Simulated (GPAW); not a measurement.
# Magnetic state of 1 ML Co on Ir(111), fcc site, 3 substrate layers from several starts

A self-consistent run ends on one state, which hangs on the start. Several orders of 1 ML Co on Ir(111), fcc site, 3 substrate layers are started in GPAW and their energies compared.

Program: GPAW 26.7.0. Level of theory: PBE; plane waves with GPAW's PAW setups, scalar-relativistic. Results are calculated unless marked as measured.

### Step 1. Starting point

The cell holds 4 atoms: 3 Ir and 1 Co. Its edges and angles: a = 2.709 Å, b = 2.709 Å, c = 20.506 Å, α = 90.0°, β = 90.0°, γ = 120.0°. pseudomorphic film on the substrate's lattice, hard-sphere layer spacings, unrelaxed, 14 A of vacuum. Vacuum lies along c.

Coordinates:

```cif
data_structure
_symmetry_space_group_name_H-M 'P 1'
_symmetry_Int_Tables_number 1
_cell_length_a 2.7091
_cell_length_b 2.7091
_cell_length_c 20.5065
_cell_angle_alpha 90.000
_cell_angle_beta 90.000
_cell_angle_gamma 120.000
_cell_volume 130.34
loop_
_atom_site_label
_atom_site_type_symbol
_atom_site_fract_x
_atom_site_fract_y
_atom_site_fract_z
_atom_site_occupancy
Ir1 Ir 0.00000 0.00000 0.34136 1
Ir2 Ir 0.66667 0.33333 0.44922 1
Ir3 Ir 0.33333 0.66667 0.55709 1
Co4 Co 0.00000 0.00000 0.65865 1
```

### Step 2. Start 1: ferro +

Parallel moments need no larger cell; this start tests for a ferromagnetic state only.

File order1.py:

```python
import json
import numpy as np
from ase import Atoms
from ase.parallel import paropen, parprint
from gpaw import GPAW

atoms = Atoms(['Ir', 'Ir', 'Ir', 'Co'],
    cell=[[2.709068, 0.0, 0.0],
         [-1.354534, 2.346121, 0.0],
         [0.0, 0.0, 20.506495]],
    scaled_positions=[[0.0, 0.0, 0.341355],
         [0.666667, 0.333333, 0.449221],
         [0.333333, 0.666667, 0.557086],
         [0.0, 0.0, 0.658645]],
    pbc=True,
    magmoms=[0.0, 0.0, 0.0, 2.0])
atoms.calc = GPAW(mode={'name': 'pw', 'ecut': 500},
    xc='PBE',
    kpts={'size': (14, 14, 1), 'gamma': True},
    occupations={'name': 'fermi-dirac', 'width': 0.05},
    convergence={'density': 1e-05, 'energy': 1e-05},
    maxiter=250,
    symmetry={'tolerance': 1e-4},
    txt='order1.txt')
e = atoms.get_potential_energy(force_consistent=True)
res = {'free_energy': e, 'energy_sigma0': atoms.get_potential_energy(), 'fermi_energy': atoms.calc.get_fermi_level()}
res['moments'] = atoms.get_magnetic_moments().tolist()
res['total'] = atoms.get_magnetic_moment()
parprint('site moments (muB):', np.round(res['moments'], 3))
parprint(f"total moment: {res['total']:.3f} muB")
parprint(f'free energy: {e:.6f} eV')
atoms.calc.write('order1.gpw')
with paropen('results.json', 'w') as f:
    json.dump(res, f)
```

Launch:

```sh
$ OMP_NUM_THREADS=1 mpirun -n 4 gpaw python order1.py > order1.log
```

Numbers of over 12 decimals in the logs are rounded to 6 here.

The log of the run:

```text
site moments (muB): [-0.096 -0.098  0.143  1.831]
total moment: 1.727 muB
free energy: -34.371273 eV

--- order1.txt ---
Input parameters:
  mode=PW(ecut=500),
  convergence={'density': 1e-05, 'energy': 1e-05},
  kpts=MonkhorstPack(size=(14, 14, 1), gamma=True),
  maxiter=250,
  occupations=Occupations(name='fermi-dirac', width=0.05),
  symmetry=Symmetry(tolerance=0.0001),
  xc=XC(name='PBE')

Diagonalizing LCAO Hamiltonian
Converting LCAO to pw mode

       Co

        Ir

           Ir

       Ir

Atoms  # Å, Bohr magnetons
|   | symbol |         x |        y |         z |    initial magnetic moments |
|---|--------|-----------|----------|-----------|-----------------------------|
| 0 |     Ir |  0.000000 | 0.000000 |  6.999995 | ( 0.0000,  0.0000,  0.0000) |
| 1 |     Ir |  1.354535 | 0.782040 |  9.211948 | ( 0.0000,  0.0000,  0.0000) |
| 2 |     Ir | -0.000001 | 1.564081 | 11.423881 | ( 0.0000,  0.0000,  0.0000) |
| 3 |     Co |  0.000000 | 0.000000 | 13.506500 | ( 0.0000,  0.0000,  2.0000) |

Unit cell  # Å
| periodic |         x |        y |         z |   lengths |     angles |
|----------|-----------|----------|-----------|-----------|------------|
|      yes |  2.709068 | 0.000000 |  0.000000 |  2.709068 |  90.000000 |
|      yes | -1.354534 | 2.346121 |  0.000000 |  2.709067 |  90.000000 |
|      yes |  0.000000 | 0.000000 | 20.506495 | 20.506495 | 120.000007 |

Number of symmetries: 6

BZ-sampling:
  Number of BZ points: 196
  Number of IBZ points: 24

  Monkhorst-Pack size: [14, 14, 1]
  Monkhorst-Pack shift: [0.035714, 0.035714, 0.0]

K-points  # in reciprocal-cell coordinates
|     |                                coordinates |     weight |
|-----|--------------------------------------------|------------|
|   0 | (  0.00000000,   0.00000000,   0.00000000) | 0.00510204 |
|   1 | (  0.07142857,   0.00000000,   0.00000000) | 0.03061224 |
|   2 | (  0.14285714,  -0.07142857,   0.00000000) | 0.03061224 |
|   3 | (  0.14285714,   0.00000000,   0.00000000) | 0.03061224 |
|   4 | (  0.21428571,  -0.07142857,   0.00000000) | 0.06122449 |
|   5 | (  0.21428571,   0.00000000,   0.00000000) | 0.03061224 |
|   6 | (  0.28571429,  -0.14285714,   0.00000000) | 0.03061224 |
|   7 | (  0.28571429,  -0.07142857,   0.00000000) | 0.06122449 |
|   8 | (  0.28571429,   0.00000000,   0.00000000) | 0.03061224 |
|   9 | (  0.35714286,  -0.14285714,   0.00000000) | 0.06122449 |
| ... |                                            |            |
|  23 | (  0.50000000,   0.50000000,   0.00000000) | 0.01530612 |

Plane wave coefficients: 3359
Cutoff: 500.0 eV

Spin-components: 2 (collinear spins)
Bands:           38
Projectors:      24
Spin-degeneracy: 1
Datatype:        complex128

Parallelization:
  kpt:    4
  domain: 1
  band:   1

Density:
  Valence electrons: 54.0
  Components: 2
  Grid points: [ 14  14 108]
  Charge: 0.0  # |e|

Potential:
  Grid points: [ 14  14 108]

species:
  Ir:
    name:    Iridium
    Z:       77.0
    valence: 15
    core:    62
    charge:  0.0  # [|e|]
    compensation charges:
      type: gauss
      rc: 0.40  # [Å]
      lmax: 2
    cutoffs:
      filter: 2.40  # [Å]
      core: 2.36  # [Å]
    projectors
    | kind |    occ | energy [eV] | rcut [Å] |
    |------|--------|-------------|----------|
    |   6s |  2.000 |      -6.307 |    1.296 |
    |   5p |  6.000 |     -54.741 |    1.328 |
    |   6p |  0.000 |      -1.224 |    1.328 |
    |   5d |  7.000 |      -7.169 |    1.286 |
    |    s |        |      20.905 |    1.296 |
    |    d |        |      20.043 |    1.286 |

    Using partial waves for Ir as LCAO basis

  Co:
    name:    Cobalt
    Z:       27.0
    valence: 9
    core:    18
    charge:  0.0  # [|e|]
    compensation charges:
      type: gauss
      rc: 0.32  # [Å]
      lmax: 2
    cutoffs:
      filter: 1.87  # [Å]
      core: 2.55  # [Å]
    projectors
    | kind |    occ | energy [eV] | rcut [Å] |
    |------|--------|-------------|----------|
    |   4s |  2.000 |      -5.469 |    1.005 |
    |   4p |  0.000 |      -1.277 |    1.058 |
    |   3d |  7.000 |      -8.205 |    1.005 |
    |    s |        |      21.742 |    1.005 |
    |    p |        |      25.934 |    1.058 |
    |    d |        |      19.007 |    1.005 |

    Using partial waves for Co as LCAO basis

Reference energy: -1491357.257913  # eV

eigensolver:
  PPCG
  Converge bands: occupied
  niter=2

density mixing:
  MSR1-Mixer
  Pratt-step length: 0.05
  Maximum mixing coefficient: 0.75
  Old densities: 10
  SVD Regularization: 0.005
  Good broyden scale: 1.0
  Trust region scale: 1.0
  Backstep threshold: 4.0
  History deletion threshold: 6.0
  Fourier metric: weight=20.0, sigma=0.015

occupation numbers:
  Fermi-Dirac:
    width: 0.0500  # eV

poisson solver:
  ecut: 4000.0  # eV

xc functional:
  name: PBE with 2 nearest neighbor stencil

convergence criteria:
- Maximum integral of absolute [dens]ity change: 1e-05 electrons / valence electron
- Maximum [total energy] change in last 3 cyles: 1e-05 eV / valence electron
- Maximum integral of absolute [eigenst]ate change: 4e-08 eV^2 / valence electron
maximum number of iterations: 250

SCF iterations
|iter     |      energy | eigst |  dens |  magmom |
|---------|-------------|-------|-------|---------|
|iter:   1|       0s |  -37.249763 | +0.26 |       |  +2.0015|
|iter:   2|       3s |  -59.910390 | -0.69 | -0.89 |  +1.9192|
|iter:   3|       5s |  -35.102480 | -1.13 | -0.61 |  +1.9411|
|iter:   4|       8s |  -34.735445 | -2.45 | -1.21 |  +1.9488|
|iter:   5|      10s |  -34.585401 | -2.28 | -1.21 |  +1.9112|
|iter:   6|      13s |  -34.442531 | -2.44 | -1.36 |  +1.9263|
|iter:   7|      15s |  -34.317028 | -2.20 | -1.41 |  +1.9316|
|iter:   8|      18s |  -34.279558 | -2.50 | -1.52 |  +1.9362|
|iter:   9|      20s |  -34.284173 | -2.88 | -1.67 |  +1.9199|
|iter:  10|      23s |  -34.308591 | -3.08 | -1.79 |  +1.8907|
|iter:  11|      25s |  -34.339598 | -2.97 | -1.89 |  +1.8181|
|iter:  12|      28s |  -34.351536 | -3.20 | -2.08 |  +1.7654|
|iter:  13|      30s |  -34.347460 | -3.86 | -2.13 |  +1.7530|
|iter:  14|      33s |  -34.347570 | -4.50 | -2.53 |  +1.7484|
|iter:  15|      36s |  -34.348998 | -4.56 | -2.78 |  +1.7427|
|iter:  16|      38s |  -34.348585 | -4.36 | -2.52 |  +1.7401|
|iter:  17|      41s |  -34.348414 | -5.32 | -2.88 |  +1.7376|
|iter:  18|      43s |  -34.348416c| -5.76 | -3.48 |  +1.7360|
|iter:  19|      46s |  -34.348437c| -6.25 | -3.63 |  +1.7348|
|iter:  20|      48s |  -34.348443c| -6.24 | -3.33 |  +1.7330|
|iter:  21|      51s |  -34.348424c| -6.51 | -3.80 |  +1.7308|
|iter:  22|      53s |  -34.348448c| -6.48 | -3.81 |  +1.7297|
|iter:  23|      56s |  -34.348441c| -6.95 | -3.75 |  +1.7280|
|iter:  24|      58s |  -34.348440c| -7.54c| -4.38 |  +1.7274|
|iter:  25|      59s |  -34.348441c| -7.85c| -4.79 |  +1.7272|
|iter:  26|      61s |  -34.348441c| -8.03c| -5.01c|  +1.7270|

Converged in 26 steps
Energy contributions relative to reference atoms: (reference = -1491357.257913)

Energy contributions:
  Kinetic:          13.915021
  Coulomb:         -12.853073
  Zero:             -0.579379
  External:          0.000000
  Xc:              -34.808178
  Entropy:          -0.045664
  Spinorbit:         0.000000
  ----------------------------
  Free energy:     -34.371273
  Extrapolated:    -34.348441

dipole moment: (-8.545904, -14.810892, 0.044219)  # |e|*Ang

Total magnetic moment: (0.000000, 0.000000, 1.727050)

Local magnetic moments
|        x |        y |         z |
|----------|----------|-----------|
| 0.000000 | 0.000000 | -0.095596 |  # Ir   0
| 0.000000 | 0.000000 | -0.097832 |  # Ir   1
| 0.000000 | 0.000000 |  0.143420 |  # Ir   2
| 0.000000 | 0.000000 |  1.831210 |  # Co   3

Fermi level: 2.718
Eigenvalues  # (at kpt = [0.000, 0.000, 0.000])
| band index |      eig [eV] | occ [0-1] |      eig [eV] | occ [0-1] |
|------------|---------------|-----------|---------------|-----------|
|          0 |       -47.245 |     1.000 |       -47.282 |     1.000 |
|        ... |               |           |               |           |
|         22 |         0.309 |     1.000 |         1.438 |     1.000 |
|         23 |         0.309 |     1.000 |         1.521 |     1.000 |
|         24 |         1.143 |     1.000 |         1.912 |     1.000 |
|         25 |         1.143 |     1.000 |         1.912 |     1.000 |
|         26 |         1.695 |     1.000 |         2.332 |     1.000 |
|         27 |         1.695 |     1.000 |         2.582 |     0.939 |
|         28 |         2.105 |     1.000 |         2.582 |     0.939 |
|         29 |         2.409 |     0.998 |         2.979 |     0.005 |
|         30 |         2.409 |     0.998 |         2.979 |     0.005 |
|         31 |         3.029 |     0.002 |         3.067 |     0.001 |
|         32 |         3.428 |     0.000 |         3.576 |     0.000 |
|         33 |         3.428 |     0.000 |         3.576 |     0.000 |
|         34 |         7.469 |     0.000 |         7.497 |     0.000 |
|         35 |         7.897 |     0.000 |         7.900 |     0.000 |
|         36 |         9.270 |     0.000 |         9.302 |     0.000 |
|         37 |        10.526 |     0.000 |        10.585 |     0.000 |

No gap
No difference between direct/indirect transitions
```

The job ended after 67 s (4 MPI ranks of Arm Neoverse V1, shared host; peak memory 0.93 GiB).

Spin moment in the augmentation sphere by atom:

```
atom  spin moment in the augmentation sphere (μB)
 Ir1                                        -0.10
 Ir2                                        -0.10
 Ir3                                         0.14
 Co4                                         1.83
```

This step gave:

* magnetization: 1.727 μB
* final state: ferromagnetic

After 26 cycles the largest moment stands at 1.83 μB.

[end of part 1 of 2]

[Logs and program files are shortened in this print: banners, set-up blocks, solver, clock and traceback lines can be left out without a mark of their own.]

[Logs are printed without paths, hosts, clocks, repeated set-up lines and the standing remarks that a program may print on its own settings, such as how far it seeks lower states.]

[Hosts, paths, dates, database ids (printed as entryN), source tags and the programs' standing remarks are cut or masked in the printed files.]

[Where a cell is said to come from a database of computed structures, the database is the Materials Project.]
